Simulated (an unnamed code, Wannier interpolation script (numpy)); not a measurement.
**1T ReFI monolayer: anomalous Hall and Nernst conductivities from Wannier functions**

Wanted: a Wannier model of 1T ReFI monolayer with spin–orbit coupling, checked against the run, and its Hall response.

Main program and level: unnamed code; PBE, plane waves, spinors with spin–orbit coupling; Wannier interpolation.

### 1. Set-up

The cell holds 3 atoms: 1 Re, 1 F and 1 I. Cell: a = 3.416 Å, b = 3.416 Å, c = 15.940 Å, α = 90.0°, β = 90.0°, γ = 120.0°. own sheet built from covalent radii, 13 A of vacuum; start for a relaxation. Vacuum lies along c.

 

### 2. Coarse relaxation

The built sheet is only a guess, so atoms and in-plane cell are relaxed first, cheaply: no spin–orbit coupling and a coarse mesh. The height of the cell is held.

input.yaml

```yaml
crystal:
  lattice:
    - [3.41628, 0.0, 0.0]
    - [-1.70814, 2.958585, 0.0]
    - [0.0, 0.0, 15.94]
  atoms:
    - { symbol: Re, position: [0.0, 0.0, 0.52408409], spin: 2.0 }
    - { symbol: F, position: [0.33333333, 0.66666667, 0.58019621] }
    - { symbol: I, position: [0.66666667, 0.33333333, 0.3957197] }
magnetization:
  spin_polarized: true
kpoints:
  mp_grid: { grid: [6, 6, 1] }
scf:
  occupations: { method: fermi_dirac, width: 0.05 }
  max_iter: 100
  lower_state_search: "off"
hamiltonian:
  xc: pbe
  pseudopotentials: { kind: paw, paw: { folder: soft_1 } }
relax:
  adjacent_minimum: "off"
  f_tol: 0.05
  max_steps: 40
  cell: { fix: [c, alpha, beta] }
```

Started as:

```console
dft run input.yaml --threads 4 --pin off --max-ram 10240MiB --backend cpu --events-out ev --progress --plain --runs-dir out
```

Numbers of over 12 decimals in the logs are rounded to 6 here.

The program printed:

```text
Engine: dft, x86_64-unknown-linux-gnu
Pseudopotentials: kind: paw
Pseudopotential: Re, paw, valence charge 15, recommended cutoff 420 eV (normal), soft_1/Re.paw
Pseudopotential: F, paw, valence charge 7, recommended cutoff 420 eV (normal), soft_1/F.paw
Pseudopotential: I, paw, valence charge 17, recommended cutoff 420 eV (normal), soft_1/I.paw
[...]
F+E_penalty+E_count = -19186.88508708 eV   max|allowed force component| = 7.529e-3 eV/Å   (the final SCF, on the basis selected at the relaxed cell)
  cell:  # Å, volume = 181.9479 Å³
    - [3.630480, 0.0, 0]
    - [-1.815240, 3.144088, 0]
    - [0, 0, 15.94]
  atoms:
    - { symbol: Re, position: [0, 0, 0.505108] }
    - { symbol: F, position: [0.333333, 0.666667, 0.582371] }
    - { symbol: I, position: [0.666667, 0.333333, 0.412521] }
[key lines of the parts left out:]
SCF converged after 8 iterations
Magnetization: -0.0000 μB (19.5000 up, 19.5000 down)
Free energy (F): -19186.885087 eV
Fermi energy:    1.152936 eV
P = ⅓ Tr σ = 0.0120 GPa (0.120 kbar)
```

Wall time 24 s (4 threads of Intel Xeon Platinum 8488C (Sapphire Rapids), shared host); peak memory 0.51 GiB.

Step by step:

```
step  energy less that of the first step (eV)  largest force component (eV/Å)  pressure (GPa)  volume (Å³)
   1                                   0.0000                          2.9675            0.34       161.11
   2                                  -0.4946                          0.8610            1.77       155.24
   3                                  -0.5084                          0.6088           -1.74       158.91
   4                                  -0.5551                          0.1126            0.20       156.68
   5                                  -0.5571                          0.0780            0.06       157.31
   6                                  -0.6067                          0.7039           -0.26       162.74
   7                                  -0.3983                          4.0367            1.32       178.50
   8                                  -0.6839                          0.7306           -0.41       170.36
   9                                  -0.7224                          0.7223            0.21       178.33
  10                                  -0.7354                          0.1111            0.10       178.08
  11                                  -0.7369                          0.0155           -0.02       179.92
 12*                                  -0.7504                          0.0180            0.10       179.92
  13                                  -0.7512                          0.0072            0.01       181.95
 14*                                  -0.7519                          0.0075            0.01       181.95
```

Relaxation steps marked * repeat the geometry before them on a plane-wave basis chosen anew for their cell, so energy and pressure can jump there. Relaxation step 7 was tried and not accepted.

The run keeps the 6 symmetry operations that it works with, so distortions that break them were not tested.

```csv
cell as run,before,after,change
a (Å),3.416,3.630,+6.3 %
b (Å),3.416,3.630,+6.3 %
```

The atoms that moved most (Å, along periodic axes as changes of fractional coordinates times the final cell, across vacuum about the mean position):

```csv
atom,dx,dy,dz,length
Re1,0.000,0.000,-0.302,0.302
I3,0.000,0.000,0.268,0.268
F2,0.000,0.000,0.035,0.035
```

Final coordinates:

```
Re F I
1.0
     3.63048    0.00000    0.00000
    -1.81524    3.14409    0.00000
     0.00000    0.00000   15.94000
Re F I
1 1 1
Cartesian
  0.0000 0.0000 8.0514
  0.0000 2.0961 9.2830
  1.8152 1.0480 6.5756
```

### 3. Relaxation

A finer mesh and a tighter force limit carry the relaxation on; a new start also renews the basis for the changed cell.

input.yaml, the sections that differ from step 2:

```yaml
crystal:
  lattice:
    - [3.6304801615, 0.0, 0.0]
    - [-1.8152400808, 3.1440880478, 0.0]
    - [0.0, 0.0, 15.94]
  atoms:
    - { symbol: Re, position: [0.0, 0.0, 0.5051083371], spin: 2.0 }
    - { symbol: F, position: [0.3333333333, 0.6666666667, 0.5823707999] }
    - { symbol: I, position: [0.6666666667, 0.3333333333, 0.412520863] }
kpoints:
  mp_grid: { grid: [8, 8, 1] }
relax:
  adjacent_minimum: "off"
  f_tol: 0.01
  max_steps: 60
  cell: { fix: [c, alpha, beta] }
# magnetization, scf, hamiltonian: as in step 2
```

The program printed:

```text
[...]
Crystal: 3 atoms, lattice volume = 181.948 Å³
Basis set: ecut = 420 eV, 3533 PW (Γ), exchange–correlation on 50×50×216 points (8 copies of the dense FFT grid, shifted against one another)
Bands: 25, of which v1, the nominal top of the filled ones, is band 20 counted from 1 (19 counted from 0)
Symmetry: 6 space group operations
[...]
--- Relaxed structure (5 steps of the walk, 4 accepted, 1 SCFs on fresh bases) ---
[...]
cell:  # Å, volume = 189.7172 Å³
    - [3.707182, 2.94774241700372e-11, 0]
    - [-1.853591, 3.210514, 0]
    - [0, 0, 15.94]
  atoms:
    - { symbol: Re, position: [4.652395373150419e-19, -1.1630988433036272e-19, 0.506348] }
    - { symbol: F, position: [0.333333, 0.666667, 0.577263] }
    - { symbol: I, position: [0.666667, 0.333333, 0.416389] }
[key lines of the parts left out:]
SCF converged after 9 iterations
Magnetization: 0.9998 μB (19.9999 up, 19.0001 down)
Free energy (F): -19186.948935 eV
Fermi energy:    1.092668 eV
P = ⅓ Tr σ = 0.0178 GPa (0.178 kbar)
```

The job ended after 11 s (4 threads; peak memory 0.54 GiB; 40 s of CPU time).

Step by step:

```csv
step,energy less that of the first step (eV),largest force component (eV/Å),pressure (GPa),volume (Å³)
1,0.0000,0.2024,0.27,181.95
2,-0.0193,0.1001,0.23,188.92
3,-0.0168,0.3031,-0.32,190.18
4,-0.0203,0.0173,0.04,189.38
5,-0.0203,0.0002,-0.01,189.72
6*,-0.0235,0.0010,0.02,189.72
```

Relaxation steps marked * repeat the geometry before them on a plane-wave basis chosen anew for their cell, so energy and pressure can jump there. Relaxation step 3 was tried and not accepted.

The run keeps the 6 symmetry operations that it works with, so distortions that break them were not tested.

```
cell as run  before  after  change
      a (Å)   3.630  3.707  +2.1 %
      b (Å)   3.630  3.707  +2.1 %
```

The atoms that moved most (Å, along periodic axes as changes of fractional coordinates times the final cell, across vacuum about the mean position):

```
atom     dx     dy      dz  length
  F2  0.000  0.000  -0.081   0.081
  I3  0.000  0.000   0.062   0.062
 Re1  0.000  0.000   0.020   0.020
```

Final coordinates:

```xyz
3
Lattice="3.7072 0.0000 0.0000 -1.8536 3.2105 0.0000 0.0000 0.0000 15.9400" Properties=species:S:1:pos:R:3
Re    0.0000    0.0000    8.0712
F     0.0000    2.1403    9.2016
I     1.8536    1.0702    6.6372
```

The net moment goes from 0.00 to 1.00 μB between the two meshes, so the state isn't converged in the mesh.

The relaxations use PAW potentials, the runs below norm-conserving ones.

### 4. Self-consistent run

Anomalous and spin Hall currents need spin–orbit coupling here, so the states are spinors from the start. The run fixes the density and the energy scale for the windows of the Wannier step. With the coupling on, the direction of the moments lowers the symmetry and decides which components may be finite. A path through the zone is solved too, as a test for the model.

Starting order: parallel moments, majority spin along (0.00, 0.00, 1.00).

input.yaml

```yaml
crystal:
  lattice:
    - [3.7071820553, 0.0, 0.0]
    - [-1.8535910277, 3.2105138364, 0.0]
    - [0.0, 0.0, 15.94]
  atoms:
    - { symbol: Re, position: [0.0, 0.0, 0.5063481725], spin: 2.0, spin_axis: [0.0, 0.0, 1.0] }
    - { symbol: F, position: [0.3333333333, 0.6666666667, 0.5772627362] }
    - { symbol: I, position: [0.6666666667, 0.3333333333, 0.4163890913] }
kpoints:
  mp_grid: { grid: [7, 7, 1] }
  band_path:
    path:
      - [0.0, 0.0, 0.0]
      - [0.5, 0.0, 0.0]
      - [0.3333333333, 0.3333333333, 0.0]
      - [0.0, 0.0, 0.0]
    npoints: 15
scf:
  occupations: { method: fermi_dirac, width: 0.05 }
  n_extra_bands: 9
  max_iter: 120
  lower_state_search: "off"
hamiltonian:
  xc: pbe
  pseudopotentials: { kind: nc_fr }
magnetization:
  noncollinear: true
  spin_orbit: true
basis:
  ecutwfc: 910.0
output:
  write_bands: true
  eigenvalues: true
checkpoint:
  write: ck
```

The program printed:

```text
Warning: basis.ecutwfc = 910 eV is below the records' recommended 1142.878222 eV, and the density's cutoff is lower with it unless basis.ecutrho_ratio is high enough to keep the records' density cutoff: compare with a run at a higher cutoff
[...]
Crystal: 3 atoms, lattice volume = 189.717 Å³
Basis set: ecut = 910 eV, 11713 PW (Γ)
Bands: 38, of which v1, the nominal top of the filled ones, is band 29 counted from 1 (28 counted from 0)
Symmetry: 3 space group operations + 3 with time reversal
[...]
k-points: 12 of 49 (time reversal used)
Projection manifold: j_resolved (fully-relativistic pseudo-atomic orbitals)
[...]
Starting moments: Σ|m| = 2 μB on 1 of 3 sites
[...]
SCF iter   1: F=—  HF=-3387.301455 eV  |F-HF|=—  |Δ(HF+E_count)|=         —  Δρ=4.63e-2  dr2=6.46e0  dr2_m=7.60e-1  ethr=3.10e-3  |M|=9.42e-1 ∫|m|=1.11e0 μB  |m|>n=1.5e-1 m-floor=1.5e-1 τ_xc=0.0e0 mc-row=1.5e-1  β_m=0.30  ⟨swp⟩=12.8  Hψ=3051  notcnv=0  defer=2
[...]
SCF iter  21: F=-3386.139762 eV  HF=-3386.139762 eV  |F-HF|=1.91e-11  |Δ(HF+E_count)|=   3.13e-9  Δρ=3.43e-7  dr2=1.23e-10  dr2_m=1.17e-10  ethr=2.62e-11  |M|=8.37e-1 ∫|m|=9.15e-1 μB  |m|>n=7.0e-3 m-floor=7.0e-3 τ_xc=7.4e-3 mc-row=7.0e-3 uncertified=6  ⟨swp⟩=1.5  Hψ=1207  notcnv=0
SCF 1 converged in 21 iterations: F = -3386.139762 eV  dr2 = 1.23e-10
NSCF: frozen V_eff on 46 k-points
SCF converged after 21 iterations
Magnetization: |M| = 0.8368 μB,  M = (+0.0000, -0.0000, +0.8368) μB
Absolute magnetization: 0.9149 μB (∫|m|)
  site 0: m = (+0.0000, -0.0000, +0.5999) μB, |m| = 0.5999 μB  (R = 1.00 Å)
  site 1: m = (+0.0000, -0.0000, +0.0152) μB, |m| = 0.0152 μB  (R = 1.00 Å)
  site 2: m = (-0.0000, -0.0000, -0.0095) μB, |m| = 0.0095 μB  (R = 1.06 Å)
Free energy (F): -3386.139762 eV
[...]
Internal energy: -3386.119690 eV  (E = F + TS)
E sigma→0 (E₀):  -3386.129726 eV
Entropy (-TS):   -0.020073 eV (-6.691 meV/atom)
Fermi energy:    0.664970 eV
[...]
--- Band table (eV; the first three rows and the last of 12) ---
  k-point 0: bands = [... 25 lower, -0.7020, -0.5007, -0.2360, 0.0547, 0.3552, 2.1216, 2.2525, 2.6274, ... 5 higher]
  k-point 1: bands = [... 25 lower, -0.5172, -0.4168, -0.1113, 0.2161, 0.5156, 1.9052, 2.2534, 2.6164, ... 5 higher]
  k-point 2: bands = [... 25 lower, -0.5474, -0.1903, 0.0906, 0.5448, 0.7635, 1.5067, 1.9112, 2.5414, ... 5 higher]
  k-point 11: bands = [... 25 lower, -0.2818, 0.1382, 0.2914, 0.4909, 0.6761, 1.5514, 1.9164, 2.7404, ... 5 higher]
```

Run time: 66 s. Hardware: 4 threads; peak memory 2 GiB; 4.2 min of CPU time.

Numbers from this step:

- Fermi energy: 0.6650 eV
- magnetization: 0.8368 μB

Spin moment about the atom, smooth weight 0.5 Å wide by atom:

```csv
atom,x (μB),y (μB),z (μB),size
Re1,0.000,0.000,0.593,0.593
F2,0.000,0.000,0.049,0.049
I3,0.000,0.000,0.011,0.011
```

The run ends ferromagnetic, in the typed pattern.

The cutoff lies under the one recommended for these potentials, to save time; total energies need not be converged at it.

### 5. Topological invariants

The run restarts from the converged density, follows the filled states over planes of the zone, and reads parities where the symmetry of the state allows it.

input.yaml, the sections that differ from step 4:

```yaml
kpoints:
  mp_grid: { grid: [7, 7, 1] }
checkpoint:
  read: ck
output:
  topological_invariants: true
# crystal, scf, hamiltonian, magnetization, basis: as in step 4
```

The program printed:

```text
[...]
Crystal: 3 atoms, lattice volume = 189.717 Å³
Basis set: ecut = 910 eV, 11713 PW (Γ)
Bands: 38, of which v1, the nominal top of the filled ones, is band 29 counted from 1 (28 counted from 0)
Symmetry: 3 space group operations + 3 with time reversal
[...]
k-points: 12 of 49 (time reversal used)
[...]
the run has no time-reversal symmetry; each plane has a Chern number C
  bands 29 and 30 are separated throughout the plane, as estimated from the states at the SCF's k-points
  smallest direct gap kept (no minimum is searched for): 0.0305 eV, known to 6.6e-4 eV, at k = (0.6071, 0.7857, 0.0000) in reciprocal vectors
  plane       C
  k3 = 0      2
[key lines of the parts left out:]
Converged-ψ floor refinement (derivative, response, wavefunction or occupation consumer): ⟨swp⟩=7.8  Hψ=2008  notcnv=0
SCF converged after 3 iterations
Magnetization: |M| = 0.8368 μB,  M = (+0.0000, -0.0000, +0.8368) μB
Free energy (F): -3386.139762 eV
Fermi energy:    0.664962 eV
```

Wall time 57 s (4 threads); peak memory 4 GiB; 3.5 min of CPU time.

Planes of the zone:

```csv
normal,place,result
b3,centre,Chern number 2
```

A finite Chern number means a quantised Hall conductance where the Fermi energy lies in the gap. But these bands overlap the next ones in energy by 0.44 eV, so the system conducts: the index belongs to the lowest 29 bands, and no quantised response follows.

### 6. Wannier functions

Hall sums need up to millions of k-points, far too many to solve directly. Wannier functions carry the Hamiltonian from a coarse mesh to any point. States in the frozen window are kept exactly on the mesh, and the wide outer window gives the s and p orbitals states to project on.

Trial orbitals: Re 6s, Re 5d, F 2s, F 2p, I 5s and I 5p (28 spinor functions). The windows are counted from the Fermi energy of the run before: outer to 10.0 eV above it, frozen to 1.9 eV.

input.yaml, the sections that differ from step 5:

```yaml
checkpoint:
  read: ck
  post_process_only: true
output:
  wannier:
    kmesh: [4, 4, 1]
    projections:
      - { species: Re, l: s, shell: 6 }
      - { species: Re, l: d, shell: 5 }
      - { species: F, l: s, shell: 2 }
      - { species: F, l: p, shell: 2 }
      - { species: I, l: s, shell: 5 }
      - { species: I, l: p, shell: 5 }
    seedname: w
    disentanglement:
      window: [-23.15, 10.66]
      frozen_window: [-23.15, 2.56]
      conv_tol: 1.0e-07
      mix: 1.0
    minimise: true
    stability_check: false
    conv_tol: 1.0e-05
    max_iter: 1500
    write_tb: true
    ahc: { kmesh: [16, 16, 1], sigma_tolerance_s_per_cm: 50.0 }
# crystal, kpoints, scf, hamiltonian, magnetization, basis: as in step 5
```

The program printed:

```text
[...]
Crystal: 3 atoms, lattice volume = 189.717 Å³
Basis set: ecut = 910 eV, 11713 PW (Γ)
Bands: 38, of which v1, the nominal top of the filled ones, is band 29 counted from 1 (28 counted from 0)
Symmetry: 3 space group operations + 3 with time reversal
[...]
k-points: 12 of 49 (time reversal used)
Projection manifold: j_resolved (fully-relativistic pseudo-atomic orbitals)
[...]
SCF 1: post-processed at a frozen density
[...]
WARN: eigensolver did not converge (k=0): 2 band(s) unlocked after 20 sweeps at ethr=1.60e-12 eV (storage-precision floor; scheduled 1.00e-12 eV) (lowest unlocked band 36, counted from 0; max residual 5.62e-4 eV among the unlocked bands, 5.62e-4 eV over every band; other slots of this pass that fall short are told together in one closing line; warning suppressed until the next SCF loop or pass starts)
WARN: eigensolver did not converge in 7 slots of this pass, the one above among them; of largest residual over every band (k=6): 4 band(s) unlocked (lowest unlocked band 34, counted from 0; max residual 5.26e-3 eV among the unlocked bands, 5.26e-3 eV over every band); of lowest unlocked band (k=1): band 34
the Wannier pass solved 7 of the 16 points of its mesh, and has the states at the others by symmetry: states obtained by the crystal's operations at points that were solved too leave a residual of 3.96e-13 eV (read by the count's bands and the next), within 1.67e-5 eV
[...]
post-processed at a frozen density (a non-self-consistent diagonalisation pass)
Frozen density: held to its close (this run's Kohn–Sham map moves it by 1.014 times the closing residual that it is held to, a close tighter than 2.5e-8 e/Å³ being held as that figure; up to 4 times is held)
Magnetization: |M| = 0.8368 μB,  M = (+0.0000, -0.0000, +0.8368) μB
Absolute magnetization: 0.9149 μB (∫|m|)
  site 0: m = (+0.0000, -0.0000, +0.5999) μB, |m| = 0.5999 μB  (R = 1.00 Å)
  site 1: m = (+0.0000, -0.0000, +0.0152) μB, |m| = 0.0152 μB  (R = 1.00 Å)
  site 2: m = (-0.0000, -0.0000, -0.0095) μB, |m| = 0.0095 μB  (R = 1.06 Å)
Free energy (F): -3386.139762 eV
[...]
Internal energy: -3386.119690 eV  (E = F + TS)
E sigma→0 (E₀):  -3386.129726 eV
Entropy (-TS):   -0.020073 eV (-6.691 meV/atom)
Fermi energy:    0.664970 eV
[...]
--- Band table (eV; the first three rows and the last of 12) ---
  k-point 0: bands = [... 25 lower, -0.7020, -0.5007, -0.2360, 0.0547, 0.3552, 2.1216, 2.2525, 2.6274, ... 5 higher]
  k-point 1: bands = [... 25 lower, -0.5172, -0.4168, -0.1113, 0.2161, 0.5156, 1.9052, 2.2534, 2.6164, ... 5 higher]
  k-point 2: bands = [... 25 lower, -0.5474, -0.1903, 0.0906, 0.5448, 0.7635, 1.5067, 1.9112, 2.5414, ... 5 higher]
  k-point 11: bands = [... 25 lower, -0.2818, 0.1382, 0.2914, 0.4909, 0.6761, 1.5514, 1.9164, 2.7404, ... 5 higher]
Wannier search: line search 1 of at most 1500: gauge-dependent spread (as the search counts it) 9.3979949 Å², largest recent change 2.0e0 Å² against conv_tol 1.0e-5 Å², 0 stops escaped
[...]
WARN: <dir> 36 periodic images of 36 elements of H(R) lie 4.88e-4 to 1.95e-3 Å beyond their element's nearest image, near the 9.77e-4 Å window within which an element is shared among its images; whether they share it moves the interpolated H(k) by 3.5e-2 eV (Frobenius norm, root mean square over the Brillouin zone); at the model's own mesh points H(k) does not change
```

Elapsed: 40 s, on 4 threads; peak memory 1.7 GiB; 2.6 min of CPU time.

Numbers from this step:

```yaml
gauge_invariant_spread: 31.26 Å²
total_spread: 36.93 Å²
line_searches_of_the_spread: 894
subspace_iterations: 40
```

w.ahc.toml

```text
mesh = [16, 16, 1]
sigma_tolerance_s_per_cm = 50.0
# the errors of sigma are of its sum over the zone: they say nothing of the Wannier model that is summed
dis_n_iter = 40
dis_converged = true
minimise_n_iter = 894
minimise_converged = true
minimise_end = "settled"
b_vectors_match_mmn = true
fermi_source = "both-meshes"

[[fermi]]
fermi_ev = 0.6649
sigma_source = "wannier-interpolation"
sigma_s_per_cm = [0.1864, 0.1766, -203.5542]

[fermi.scan]
fermi_ev = 0.6649
bz_sum = "stratified"
sigma_s_per_cm = [0.1864, 0.1766, -203.5542]
sigma_error_s_per_cm = [0.2329, 0.1695, 4.2301]
stratified_sigma_s_per_cm = [0.1864, 0.1766, -203.5542]
stratified_standard_error_s_per_cm = [0.2329, 0.1695, 4.2301]
near_crossing_error_s_per_cm = 4.4995
filled_states_min_max = [20, 22]
cells_refined = 0

[fermi.scan.terms_ang2]
omega_bar = [0.0004, -0.0014, 0.0951]
d_a = [-0.0018, 0.0000, -0.0814]
d_d = [0.0000, 0.0000, 1.5727]
```

The run warns that some states missed the solver's threshold; the test on the path below shows whether that reached the model.

(Continued in part 2 of 3.)

[Logs and program files are shortened in this print: banners, set-up blocks, solver, clock and traceback lines can be left out without a mark of their own.]

[Logs are printed without paths, hosts, clocks, repeated set-up lines and the standing remarks that a program may print on its own settings, such as how far it seeks lower states.]

[Hosts, paths, dates, database ids (printed as entryN), source tags and the programs' standing remarks are cut or masked in the printed files.]

[Where a cell is said to come from a database of computed structures, the database is the Materials Project.]

[Lattice constants of own cells that a recipe calls measured were typed without a cited source.]
